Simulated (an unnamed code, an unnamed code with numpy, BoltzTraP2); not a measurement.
# Band extrema and thermoelectric coefficients of Sr2TeS (invented, started as CuAu-ordered zincblende), part 2 of 2

Aim: where do the bands of Sr2TeS (invented, started as CuAu-ordered zincblende) have their extrema, how heavy are electrons and holes, and what Seebeck coefficient follows?

unnamed code; DFT PBEsol, scalar-relativistic, plane waves, PAW.

So far, gap on the ground-state mesh (eV): step 2 (a first look on a coarse mesh) 2.41; step 3 (relaxing cell and atoms) 2.05; step 4 (relaxing cell and atoms, k-mesh 6×6×4, smearing width 0.02 eV) 2.04; step 5 (relaxing cell and atoms, k-mesh 6×6×6, smearing width 0.02 eV) 2.01; step 8 (k-mesh 6×6×6, smearing width 0.01 eV, other band count) 2.01.

## 9. Boltzmann transport at constant relaxation time

The bands are interpolated by star functions and summed on a fine mesh. With rigid bands and one relaxation time τ, the Seebeck coefficient is free of τ and the conductivities scale with it.

This step: DFT PBEsol, scalar-relativistic, plane waves, PAW (unnamed code with numpy post-processing).

Numbers from this step:

```yaml
hole_density_of_states_mass_at_300_k: 2.05 m_e, all valleys
electron_density_of_states_mass_at_300_k: 0.388 m_e, all valleys; rough where light
gap_used: 2.005 eV
```

Rigid bands, constant relaxation time; rows that the mesh does not resolve are left out; y agrees with x. Transport, by row, the first 40 of 48 rows:

```csv
T (K),"doping (cm^-3, + holes)",mu - E_VBM (eV),S x (uV/K),S z (uV/K),sigma/tau x (1/(Ω m s)),sigma/tau z (1/(Ω m s)),kappa_e/tau x (W/(m K s)),kappa_e/tau z (W/(m K s)),S² sigma/tau x (W/(m K² s)),S² sigma/tau z (W/(m K² s)),"R_H, B along z (cm³/C)",Lorenz number (1e-8 V²/K²),conductivity mass (m_e),minority/majority carriers,mean S with tau ~ 1/DOS (uV/K)
300,-1.00e21,2.496,-40.9,-32.8,2.52e19,4.42e19,1.84e14,3.32e14,4.21e10,4.76e10,-0.00691,2.47,0.894,8.80e-44,-4.6
300,-3.00e20,2.311,-34.2,-40.5,9.03e18,1.85e19,6.88e13,1.34e14,1.05e10,3.03e10,-0.0212,2.47,0.693,3.80e-40,1
300,-1.00e20,2.176,-53.1,-70.3,4.34e18,7.05e18,2.97e13,4.88e13,1.22e10,3.48e10,-0.0642,2.29,0.537,2.00e-37,-21.8
300,-3.00e19,2.084,-104.2,-126.5,1.69e18,2.15e18,1.03e13,1.42e13,1.84e10,3.44e10,-0.213,2.09,0.458,2.40e-35,-64.3
300,-1.00e19,2.032,-176,-198.9,6.28e17,7.08e17,3.49e12,4.51e12,1.95e10,2.80e10,-0.64,1.95,0.43,5.40e-34,-131.5
300,-3.00e18,1.991,-270.1,-292.7,1.97e17,2.11e17,1.04e12,1.31e12,1.44e10,1.81e10,-2.13,1.87,0.419,8.70e-33,-223.9
300,-1.00e18,1.96,-361.8,-384.3,6.67e16,7.03e16,3.45e11,4.34e11,8.73e9,1.04e10,-6.38,1.84,0.415,8.70e-32,-315
300,-1.00e17,1.899,-558.9,-581.3,6.71e15,7.02e15,3.44e10,4.31e10,2.10e9,2.37e9,-63.8,1.83,0.414,9.10e-30,-511.8
300,1.00e17,0.1707,785.3,741.1,1.03e15,7.52e15,5.63e9,3.21e10,6.36e8,4.13e9,45.4,1.51,0.883,9.20e-30,716.4
300,1.00e18,0.1111,586.9,542.8,1.03e16,7.51e16,5.64e10,3.21e11,3.56e9,2.21e10,4.54,1.51,0.883,9.10e-32,518.1
300,3.00e18,0.0824,492.3,448.3,3.10e16,2.25e17,1.70e11,9.64e11,7.52e9,4.52e10,1.51,1.52,0.885,1.00e-32,423.6
300,1.00e19,0.0502,388.7,345.1,1.04e17,7.43e17,5.71e11,3.23e12,1.57e10,8.85e10,0.454,1.53,0.889,8.70e-34,320.4
300,3.00e19,0.019,294.6,252.2,3.16e17,2.18e18,1.76e12,9.77e12,2.75e10,1.38e11,0.151,1.58,0.902,8.70e-35,227.4
300,1.00e20,-0.0221,194.3,155.2,1.09e18,6.72e18,6.34e12,3.32e13,4.13e10,1.62e11,0.0451,1.72,0.949,5.30e-36,130.1
300,3.00e20,-0.0776,114.2,82.3,3.42e18,1.66e19,2.14e13,9.75e13,4.46e10,1.13e11,0.015,1.99,1.08,2.10e-37,55.5
300,1.00e21,-0.1822,55.4,37.8,1.08e19,3.65e19,7.22e13,2.54e14,3.32e10,5.20e10,0.00416,2.28,1.45,1.10e-39,9.3
600,-1.00e21,2.481,-77.1,-66.2,2.48e19,4.40e19,3.74e14,6.81e14,1.47e11,1.93e11,-0.00643,2.54,0.903,2.90e-22,-3.5
600,-3.00e20,2.291,-81.8,-84.5,8.95e18,1.76e19,1.48e14,2.55e14,5.99e10,1.26e11,-0.0219,2.59,0.715,3.70e-20,-8.6
600,-1.00e20,2.155,-110.1,-131.9,3.97e18,6.69e18,5.41e13,8.93e13,4.81e10,1.16e11,-0.0668,2.25,0.578,1.60e-18,-53.3
600,-3.00e19,2.05,-181.5,-210.3,1.44e18,2.08e18,1.69e13,2.65e13,4.74e10,9.20e10,-0.223,2.03,0.512,4.00e-17,-126.1
600,-1.00e19,1.979,-265.1,-295.7,5.14e17,6.97e17,5.66e12,8.74e12,3.62e10,6.10e10,-0.669,1.94,0.49,4.70e-16,-209.4
600,-3.00e18,1.911,-364.7,-395.8,1.58e17,2.09e17,1.70e12,2.61e12,2.11e10,3.28e10,-2.23,1.9,0.482,5.90e-15,-308.8
600,-1.00e18,1.853,-458.2,-489.4,5.33e16,6.98e16,5.67e11,8.68e11,1.12e10,1.67e10,-6.69,1.89,0.479,5.40e-14,-402.2
600,-1.00e17,1.733,-656.1,-687.4,5.35e15,6.98e15,5.67e10,8.67e10,2.30e9,3.30e9,-66.8,1.89,0.478,5.50e-12,-600.1
600,1.00e17,0.3926,865.2,823.5,1.07e15,5.50e15,1.09e10,4.83e10,8.03e8,3.73e9,43.8,1.53,1.11,5.50e-12,788.1
600,1.00e18,0.2734,666.7,625.1,1.07e16,5.49e16,1.10e11,4.83e11,4.77e9,2.15e10,4.38,1.53,1.11,5.50e-14,589.7
600,3.00e18,0.2164,572.1,530.6,3.22e16,1.65e17,3.29e11,1.45e12,1.05e10,4.63e10,1.46,1.53,1.11,6.10e-15,495.1
600,1.00e19,0.1535,468.5,427.2,1.07e17,5.46e17,1.10e12,4.83e12,2.36e10,9.96e10,0.438,1.54,1.11,5.40e-16,391.6
600,3.00e19,0.0948,374.4,333.6,3.23e17,1.62e18,3.31e12,1.45e13,4.52e10,1.80e11,0.146,1.56,1.12,5.80e-17,297.6
600,1.00e20,0.0259,272.5,233.6,1.08e18,5.14e18,1.12e13,4.83e13,8.00e10,2.80e11,0.0435,1.62,1.16,4.60e-18,196.4
600,3.00e20,-0.049,183.7,150,3.21e18,1.37e19,3.44e13,1.43e14,1.08e11,3.08e11,0.0143,1.76,1.26,3.60e-19,109.4
600,1.00e21,-0.1638,99.8,82.4,9.79e18,3.36e19,1.13e14,4.29e14,9.75e10,2.28e11,0.00382,2.05,1.59,1.20e-20,32.3
900,-1.00e21,2.458,-108.6,-99.1,2.44e19,4.34e19,5.56e14,1.01e15,2.88e11,4.26e11,-0.0061,2.56,0.916,6.60e-15,-8.4
900,-3.00e20,2.26,-131.4,-131,8.74e18,1.64e19,2.23e14,3.71e14,1.51e11,2.82e11,-0.0222,2.68,0.748,2.80e-13,-30.2
900,-1.00e20,2.117,-172.1,-188.5,3.56e18,6.16e18,8.19e13,1.30e14,1.06e11,2.19e11,-0.0689,2.45,0.636,5.40e-12,-88.8
900,-3.00e19,1.994,-250.6,-274.9,1.21e18,1.93e18,2.52e13,3.91e13,7.63e10,1.46e11,-0.232,2.28,0.582,8.70e-11,-174.5
900,-1.00e19,1.899,-337.2,-363.9,4.24e17,6.51e17,8.42e12,1.30e13,4.82e10,8.62e10,-0.699,2.21,0.564,8.90e-10,-263.1
900,-3.00e18,1.802,-438,-465.5,1.29e17,1.96e17,2.53e12,3.90e12,2.48e10,4.25e10,-2.33,2.19,0.558,1.00e-8,-364.6
900,-1.00e18,1.716,-531.8,-559.6,4.33e16,6.54e16,8.44e11,1.30e12,1.23e10,2.05e10,-7,2.18,0.556,9.40e-8,-458.6
900,-1.00e17,1.537,-729.9,-757.7,4.34e15,6.54e15,8.44e10,1.30e11,2.31e9,3.76e9,-70,2.18,0.555,9.50e-6,-656.7
```

Mean of the diagonal. Seebeck coefficient against p-type doping:

```csv
p-type doping (cm^-3),300 K (μV/K),600 K (μV/K),900 K (μV/K)
1.0e17,771,851,906
1.0e18,572,653,708
3.0e18,478,558,613
1.0e19,374,455,509
3.0e19,280,361,415
1.0e20,181,260,313
3.0e20,104,172,224
1.0e21,49.5,94,139
```

The density of states has structure finer than the step of the table below, so its rows give means over 0.1 eV, whole bins alone (the curve runs from -1.5 to 3.5 eV). Peaks (eV: height): -1.40: 10.5, -1.32: 10.8, -1.16: 13.2, -0.52: 8.68.

Table of density of states by energy, zero at the valence-band maximum; means over each step:

```csv
energy (eV),density of states (states/eV/cell)
-1.4,7.93
-1.3,8.82
-1.2,10.8
-1.1,8.82
-1.0,5.04
-0.9,3.97
-0.8,3.47
-0.7,3.65
-0.6,5.43
-0.5,6.84
-0.4,2.95
-0.3,2.27
-0.2,1.31
-0.1,0.746
0.0,0.206
0.1,0
0.2,0
0.3,0
0.4,0
0.5,0
0.6,0
0.7,0
0.8,0
0.9,0
1.0,0
1.1,0
1.2,0
1.3,0
1.4,0
1.5,0
1.6,0
1.7,0
1.8,0
1.9,0
2.0,0.0145
2.1,0.0811
2.2,0.158
2.3,0.262
2.4,0.488
2.5,0.812
2.6,1.26
2.7,1.61
2.8,1.97
2.9,2.41
3.0,3.28
3.1,4.82
3.2,5.32
3.3,5.40
3.4,6.25
```

Settings: bands on 10×10×14 points, 1105 star functions (5 a point), sums on 60×60×77; no shift of the gap.

The thermal density-of-states mass of electrons, 0.39 mₑ, agrees with 0.35 mₑ from the curvature and the valley count.

## 10. The same bands in BoltzTraP2

A public code on the same bands checks the own sums.

This step: DFT PBEsol, scalar-relativistic, plane waves, PAW; rigid bands, constant relaxation time (BoltzTraP2 26.3.1).

On the command line:

```bash
$ btp2 -vv -n 2 interpolate -m 10 -e -0.11 -E 0.11 boltztrap.boltztrap
$ btp2 -vv -n 2 integrate interpolation.bt2 300:801:250
```

Elapsed: 3.9 s, on 2 threads of Arm Neoverse V2, shared host; peak memory 0.65 GiB; 4.5 s of CPU time.

Resolved: 1.6 or more steps of the interpolation mesh to the thermal or Fermi wavevector, and some 400 points in the thermal shell; interpolated between the rows of .condtens and .halltens to the stated doping; y agrees with x. Transport, by row:

```csv
T (K),"doping (cm^-3, + holes)",mu - E_VBM (eV),S x (uV/K),S z (uV/K),sigma/tau x (1/(Ω m s)),sigma/tau z (1/(Ω m s)),kappa_e/tau x (W/(m K s)),kappa_e/tau z (W/(m K s)),"R_H xyz, B along z (cm³/C)",resolved by the mesh
300,-1.00e21,2.496,-40.7,-32.5,2.51e19,4.41e19,1.85e14,3.34e14,-0.00691,yes
300,-3.00e20,2.311,-34.6,-39.6,9.00e18,1.86e19,6.83e13,1.32e14,-0.0212,yes
300,-1.00e20,2.176,-52.2,-74.4,4.41e18,6.97e18,2.95e13,4.88e13,-0.0632,no
300,-3.00e19,2.084,-106.9,-126.4,1.67e18,2.20e18,1.04e13,1.39e13,-0.215,no
300,-1.00e19,2.032,-174.7,-203.5,6.17e17,6.94e17,3.58e12,4.41e12,-0.651,no
300,-1.00e18,1.96,-358,-384.2,6.59e16,6.81e16,3.54e11,4.51e11,-6.47,yes
300,1.00e18,0.1115,584.3,539.7,1.04e16,7.62e16,5.81e10,3.28e11,4.49,yes
300,1.00e19,0.0507,386.6,342.2,1.04e17,7.52e17,5.87e11,3.31e12,0.45,yes
300,3.00e19,0.0195,293.3,249.8,3.16e17,2.19e18,1.80e12,1.00e13,0.15,yes
300,1.00e20,-0.0218,194.6,155,1.09e18,6.71e18,6.38e12,3.32e13,0.0449,yes
300,3.00e20,-0.0775,114.6,81.3,3.42e18,1.65e19,2.13e13,9.85e13,0.0148,yes
300,1.00e21,-0.1821,55.4,37.9,1.08e19,3.59e19,7.23e13,2.57e14,0.00419,yes
550,-1.00e21,2.484,-71.5,-60.7,2.49e19,4.41e19,3.42e14,6.23e14,-0.00651,yes
550,-3.00e20,2.296,-73.4,-76.5,8.94e18,1.78e19,1.35e14,2.36e14,-0.0219,yes
550,-1.00e20,2.16,-99.9,-122.5,4.05e18,6.76e18,4.94e13,8.26e13,-0.066,yes
550,-3.00e19,2.058,-171,-198.2,1.48e18,2.11e18,1.56e13,2.45e13,-0.221,no
550,-1.00e19,1.99,-253,-283.4,5.28e17,7.00e17,5.31e12,7.98e12,-0.667,yes
550,-1.00e18,1.873,-444.8,-476.6,5.49e16,6.97e16,5.34e11,7.91e11,-6.67,yes
550,1.00e18,0.2448,656,612.4,1.08e16,5.78e16,1.02e11,4.62e11,4.4,yes
550,1.00e19,0.1347,458,414.6,1.08e17,5.74e17,1.03e12,4.63e12,0.439,yes
550,3.00e19,0.0806,363.9,321.1,3.25e17,1.70e18,3.11e12,1.39e13,0.146,yes
550,1.00e20,0.0164,262.3,221.7,1.09e18,5.36e18,1.05e13,4.63e13,0.0437,yes
550,3.00e20,-0.055,174.3,139.4,3.26e18,1.41e19,3.26e13,1.37e14,0.0144,yes
550,1.00e21,-0.1677,92.5,75.1,9.98e18,3.40e19,1.06e14,4.05e14,0.0039,yes
800,-1.00e21,2.467,-98.6,-88.4,2.46e19,4.36e19,4.98e14,9.07e14,-0.00619,yes
800,-3.00e20,2.272,-114.9,-115.4,8.82e18,1.68e19,2.00e14,3.34e14,-0.0222,yes
800,-1.00e20,2.132,-151.2,-170,3.70e18,6.35e18,7.24e13,1.16e14,-0.0683,yes
800,-3.00e19,2.016,-228.2,-254.4,1.28e18,1.99e18,2.21e13,3.48e13,-0.23,yes
800,-1.00e19,1.929,-314,-342.7,4.50e17,6.69e17,7.42e12,1.15e13,-0.691,yes
800,-1.00e18,1.765,-508.1,-538.1,4.61e16,6.71e16,7.43e11,1.15e12,-6.92,yes
800,1.00e18,0.3967,702.2,665.5,1.02e16,4.58e16,1.37e11,5.72e11,4.21,yes
800,1.00e19,0.2373,504.1,467.5,1.02e17,4.56e17,1.37e12,5.73e12,0.421,yes
800,3.00e19,0.16,409.8,373.8,3.05e17,1.35e18,4.13e12,1.72e13,0.14,yes
800,1.00e20,0.0718,307.6,273.2,1.01e18,4.35e18,1.39e13,5.70e13,0.0418,yes
800,3.00e20,-0.0182,217.4,187.6,2.98e18,1.19e19,4.21e13,1.68e14,0.0136,yes
800,1.00e21,-0.1437,129.4,113.3,8.99e18,3.10e19,1.41e14,5.19e14,0.00364,yes
```

Where its mesh resolves the carriers it lies within 3 µV/K of the own sums, in the mean over directions.

## 11. Outcome

| Property | Result |
| --- | --- |
| gap | 2.005 eV, direct |
| valence-band maximum | Γ |
| conduction-band minimum | Γ |
| electron masses (mₑ) | 0.346, 0.346, 0.361 |
| hole masses along [100], from the top branch down (mₑ) |  |
| hole masses along [001], from the top branch down (mₑ) | 0.204 |
| Seebeck coefficient at 300 K, n-type 1e19 cm⁻³ (x, y, z) | -176, -176, -199 µV/K |
| Seebeck coefficient at 300 K, p-type 1e19 cm⁻³ (x, y, z) | 389, 389, 345 µV/K |

Sr2TeS (invented, started as CuAu-ordered zincblende) has a direct gap of 2.01 eV at this level, from Γ to Γ, with conductivity masses of 0.35 mₑ (from the curvature) for electrons and 0.88 mₑ (thermal average) for holes. The conduction valley is nearly isotropic. At 1e20 cm⁻³ and 300 K the power factor over τ is larger for holes, by a factor of 4.1; equal relaxation times are assumed, which favours heavy bands. BoltzTraP2 and the finer own interpolation differ by 0 µV/K in the median over 9 shared points, 3 at most. Between 1e17 and 1e18 cm⁻³ the Seebeck coefficient of holes falls by 198 µV/K, the (k/e) ln 10 = 198 µV/K a decade of a non-degenerate gas. At 300 K and 1e18 cm⁻³ the holes give a Lorenz number of 1.51e-8 V²/K², against 1.86e-8 for one parabolic band: bands that are flat along one direction or narrow against kT pull it down (1.49e-8 in two dimensions). Semilocal functionals usually give gaps that are too small, and light masses that are too light along with them. Spin–orbit coupling is left out, which can shift and split bands of the heavier elements. The structure was built on a prototype and is not known to exist; its stability against other structures was not tested. An elastic constant combination is negative: this structure is mechanically unstable.

[Launcher and loader lines and one remark on files are left out of these logs.]

[Logs are printed without paths, hosts, clocks, repeated set-up lines and the standing remarks that a program may print on its own settings, such as how far it seeks lower states.]

[Hosts, paths, dates, database ids (printed as entryN), source tags and the programs' standing remarks are cut or masked in the printed files.]
